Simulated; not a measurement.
# LiBr (model cell, started as zinc blende): vibrational entropy S against temperature, fitted and tested on a withheld row

System: LiBr (model cell, started as zinc blende), 1 Li and 1 Br in the cell, space group F-43m. Cell as run: a = 4.107, b = 4.107, c = 4.107 Å, angles 60.0, 60.0, 60.0°, 2 atoms. From the study “LiBr (model cell, started as zinc blende): phonons and vibrational spectra”.

Method: DFT PBEsol, scalar-relativistic, plane waves, PAW; PAW set soft_1. Settings shared by all rows: cutoff 420 eV, 8×8×8 k-mesh, 4×4×4 q-mesh, fixed occupations, PAW set soft 1. The program's warnings: phonon interpolation lacks quadrupole term. Without the field, the optical modes at Γ form one degenerate level at 291 cm⁻¹. With the macroscopic field of the longitudinal modes the top of the zone-centre spectrum lies at 377 cm⁻¹, against 291 cm⁻¹ without it. The starting cell was built on a prototype and not taken from a measurement, so the phase need not exist. These are harmonic frequencies at zero temperature: anharmonic shifts, linewidths and thermal expansion are left out.

Harmonic thermodynamic functions per atom, from the density of states. Interpolated from a 4×4×4 q mesh.

Computed values, one withheld:

```tsv
temperature (K)	vibrational entropy S (J/mol-atom/K)
0	0.00
50	7.01
100	15.04
200	27.24
300	36.05
400	?
500	48.06
600	52.48
700	56.24
800	59.52
900	62.42
1000	65.02
```

**Question.** What vibrational entropy S should the row at temperature = 400 K hold? Fit a suitable law to the other rows.

**Law.** At high temperature the harmonic entropy is S = 3R [ln(T/θ₀) + 1] + b/T², with kθ₀ the geometric mean of ħω, so S − 3R ln T is a straight line in 1/T² (3R = 24.943 J/(mol K), T in K). Only rows from 300 K up are used. In symbols, S − 3R ln T = c0 + c1 (10⁴/T²), with vibrational entropy S in J/mol-atom/K.

**Fit.** Least squares on 7 rows: the means are 0.0338953 for 10⁴/T² and -107.025 for S − 3R ln T; the sums about the means are Sxx = 0.00758787 and Sxy = 0.0793341. So c1 = Sxy/Sxx = 10.4554 and c0 = -107.025 − c1 × 0.0338953 = -107.38.

```tsv
temperature (K)	10⁴/T²	S − 3R ln T	computed	fit	computed − fit
300	0.11111	-106.2217	36.05	36.053	-0.003
500	0.04	-106.9535	48.06	48.052	0.008
600	0.027778	-107.0812	52.48	52.472	0.008
700	0.020408	-107.1662	56.24	56.240	0.000
800	0.015625	-107.2169	59.52	59.520	0.000
900	0.012346	-107.2549	62.42	62.424	-0.004
1000	0.01	-107.2829	65.02	65.027	-0.007
```

The intercept is 3R (1 − ln θ₀), so θ₀ = exp(1 − c0/3R) = 201 K, or 140 cm⁻¹.

**Prediction.** At temperature = 400 K, 10⁴/T² = 0.0625, the fit gives S − 3R ln T = -106.7265, so the law predicts 42.721 J/mol-atom/K. The computed value is 42.73 J/mol-atom/K, 0.009 above the prediction (under 0.1 % of it). The row lies between fitted rows, so this is an interpolation.

Run time: 38 s on 4 threads of Arm Neoverse V2, shared host (DFPT phonons, PBEsol, LiBr, 2 atoms, k-mesh 8×8×8, cutoff 420 eV, q-mesh 4×4×4).

[Logs are printed without paths, hosts, clocks, repeated set-up lines and the standing remarks that a program may print on its own settings, such as how far it seeks lower states.]

[Hosts, paths, dates, database ids (printed as entryN), source tags and the programs' standing remarks are cut or masked in the printed files.]
